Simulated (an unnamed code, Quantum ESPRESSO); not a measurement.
# 1T-PdS2, layer by layer, part 7 of 8

What does each added layer of 1T-PdS2 bring in screening, and what does it do to the gap?

Quantum ESPRESSO 7.5; plane-wave DFT, PBE, GBRV ultrasoft pseudopotentials; geometry by the unnamed code with PAW datasets.

So far. Step 14 (Bands along a path, 2 layers: no field): Along this path the valence top lies near Γ and the conduction bottom between Γ and M. Step 17 (Self-consistent run, 3 layers: no field): By band count these two levels touch or overlap: there is no gap, and they are no band edges.

**19. Self-consistent run, 3 layers: field 0.1 V/Å**

Input file n3.f1.in:

```
&control
  prefix = 'n3.f1'
  outdir = './out'
  pseudo_dir = './pseudo'
  calculation = 'scf'
  tprnfor = .true.
  tefield = .true.
  dipfield = .true.
/
&system
  ibrav = 0
  nat = 9
  ntyp = 2
  ecutwfc = 40
  ecutrho = 200
  occupations = 'smearing'
  smearing = 'fd'
  degauss = 0.004
  edir = 3
  emaxpos = 0.97
  eopreg = 0.04
  eamp = 0.00194469
  nbnd = 46
/
&electrons
  conv_thr = 1e-09
  mixing_beta = 0.4
  electron_maxstep = 120
  mixing_mode = 'plain'
  startingpot = 'file'
/
ATOMIC_SPECIES
  S   32.0600  s_pbe_v1.4.uspp.F.UPF
  Pd  106.4200  pd_pbe_v1.4.uspp.F.UPF
CELL_PARAMETERS angstrom
  3.55285115183931 0.00000000000000 0.00000000000000
  -1.77642557591965 3.07685935335765 0.00000000000000
  0.00000000000000 0.00000000000000 30.13478966760000
ATOMIC_POSITIONS crystal
  S   0.666666666667 0.333333333333 0.308082810921
  Pd  0.000000000000 -0.000000000000 0.349540954288
  S   0.333333333333 0.666666666667 0.390019370471
  S   0.666666666667 0.333333333333 0.459148910742
  Pd  0.000000000000 0.000000000000 0.500012176996
  S   0.333333333333 0.666666666667 0.540875161684
  S   0.666666666667 0.333333333333 0.609968628545
  Pd  -0.000000000000 -0.000000000000 0.650446949952
  S   0.333333333333 0.666666666667 0.691905036402
K_POINTS automatic
  12 12 1 0 0 0
```

Started as:

```sh
$ cp -r out/n3.f0.save out/n3.f1.save
$ OMP_NUM_THREADS=1 mpirun -n 4 pw.x -nk 4 -in n3.f1.in > n3.f1.out
```

Log:

```text
[banner, memory and clock lines left out]
Program PWSCF v.7.5 starts
[...]
number of electrons       =        84.00
     number of Kohn-Sham states=           46
     kinetic-energy cutoff     =      40.0000  Ry
     charge density cutoff     =     200.0000  Ry
[...]
number of k points=    74  Fermi-Dirac smearing, width (Ry)=  0.0040
[...]
Dense  grid:   105977 G-vectors     FFT dimensions: (  32,  32, 270)
[...]
The initial density is read from file :
[...]
negative rho (up, down):  2.534E-01 0.000E+00
[...]
Starting wfcs are   60 randomized atomic wfcs
[...]
negative rho (up, down):  2.534E-01 0.000E+00
[...]
estimated scf accuracy    <       0.66663930 Ry
[...]
negative rho (up, down):  2.533E-01 0.000E+00
[...]
estimated scf accuracy    <    1891.58162195 Ry
[...]
negative rho (up, down):  2.533E-01 0.000E+00
[...]
estimated scf accuracy    <       0.56558842 Ry
[...]
negative rho (up, down):  2.533E-01 0.000E+00
[...]
estimated scf accuracy    <       0.06481964 Ry
[...]
negative rho (up, down):  2.533E-01 0.000E+00
[...]
estimated scf accuracy    <       0.03083232 Ry
[...]
negative rho (up, down):  2.533E-01 0.000E+00
[...]
estimated scf accuracy    <       0.03502591 Ry
[...]
negative rho (up, down):  2.533E-01 0.000E+00
[...]
estimated scf accuracy    <       0.02449840 Ry
[...]
negative rho (up, down):  2.533E-01 0.000E+00
[...]
estimated scf accuracy    <       0.01948208 Ry
[...]
negative rho (up, down):  2.533E-01 0.000E+00
[...]
estimated scf accuracy    <       0.01511987 Ry
[...]
negative rho (up, down):  2.533E-01 0.000E+00
[...]
estimated scf accuracy    <       0.01324223 Ry
[...]
negative rho (up, down):  2.533E-01 0.000E+00
[...]
estimated scf accuracy    <       0.00519098 Ry
[...]
negative rho (up, down):  2.533E-01 0.000E+00
[...]
estimated scf accuracy    <       0.00003150 Ry
[...]
negative rho (up, down):  2.533E-01 0.000E+00
[...]
estimated scf accuracy    <       0.00002949 Ry
[...]
negative rho (up, down):  2.533E-01 0.000E+00
[...]
estimated scf accuracy    <       0.00002884 Ry
[...]
negative rho (up, down):  2.534E-01 0.000E+00
[...]
estimated scf accuracy    <       0.00000535 Ry
[...]
negative rho (up, down):  2.534E-01 0.000E+00
[...]
estimated scf accuracy    <       0.00000546 Ry
[...]
negative rho (up, down):  2.534E-01 0.000E+00
[...]
estimated scf accuracy    <       0.00000060 Ry
[...]
negative rho (up, down):  2.534E-01 0.000E+00
[...]
estimated scf accuracy    <       0.00000135 Ry
[...]
negative rho (up, down):  2.534E-01 0.000E+00
[...]
estimated scf accuracy    <       0.00000003 Ry
[...]
negative rho (up, down):  2.534E-01 0.000E+00
[...]
estimated scf accuracy    <       0.00000002 Ry
[...]
negative rho (up, down):  2.534E-01 0.000E+00
[...]
estimated scf accuracy    <          2.1E-09 Ry
[...]
negative rho (up, down):  2.534E-01 0.000E+00
[...]
estimated scf accuracy    <       0.00000001 Ry
[...]
negative rho (up, down):  2.534E-01 0.000E+00
[...]
estimated scf accuracy    <          2.7E-09 Ry
[...]
negative rho (up, down):  2.534E-01 0.000E+00
[...]
Computed dipole along edir(3) :
        Dipole                0.1536 Ry au,          0.3903 Debye
        Dipole field          0.0009 Ry au,
        E field amplitude [Ha a.u.]:  1.9447E-03
        Potential amp.        0.1177 Ry
        Total length         54.6686 bohr
[...]
the Fermi energy is     2.1533 ev
!    total energy              =    -740.78562352 Ry
     estimated scf accuracy    <          1.2E-10 Ry
     smearing contrib. (-TS)   =      -0.00180169 Ry
     internal energy E=F+TS    =    -740.78382183 Ry
[...]
one-electron contribution =   -7072.61948889 Ry
     hartree contribution      =    3557.82851300 Ry
     xc contribution           =    -144.45659713 Ry
     ewald contribution        =    2918.46421517 Ry
     electric field correction =      -0.00046399 Ry
     convergence has been achieved in  24 iterations
     negative rho (up, down):  2.534E-01 0.000E+00
[...]
Total force =     0.012068     Total SCF correction =     0.000077
[...]
```

This step gave:

* free energy: -10078.9019 eV
* energy at zero smearing: -10078.8896 eV
* Fermi energy: 2.153 eV
* dipole along the normal: 0.08126 e·Å
* valence top, on the run's zero: 2.503 eV
* conduction bottom, on the run's zero: 2.210 eV

By band count these two levels touch or overlap: there is no gap, and they are no band edges.

**20. Electrostatic potential, 3 layers**

Input file n3.f1.pot.in:

```
&inputpp
  prefix = 'n3.f1'
  outdir = './out'
  filplot = 'n3.f1.pot.dat'
  plot_num = 11
/
```

Started as:

```sh
$ OMP_NUM_THREADS=1 mpirun -n 4 pp.x -in n3.f1.pot.in > n3.f1.pot.out
```

Numbers from this step:

| Property | Result |
| --- | --- |
| slope of the potential above | 0.1000 eV/Å |
| upper vacuum line continued to the top atoms, over the Fermi level | 5.396 eV |
| slope of the potential below | 0.09999 eV/Å |
| lower vacuum line continued to the bottom atoms, over the Fermi level | 5.585 eV |

The slope in the vacuum is 0.100 eV/Å for an applied 0.10 V/Å, as it should be.

[end of part 7 of 8]

[Logs are printed without paths, hosts, clocks, repeated set-up lines and the standing remarks that a program may print on its own settings, such as how far it seeks lower states.]

[Hosts, paths, dates, database ids (printed as entryN), source tags and the programs' standing remarks are cut or masked in the printed files.]

[Maps of the electrostatic potential energy from the unnamed code leave out the sawtooth potential of an applied field or a dipole correction, so their vacuum need not be flat; planar profiles and work functions include it.]
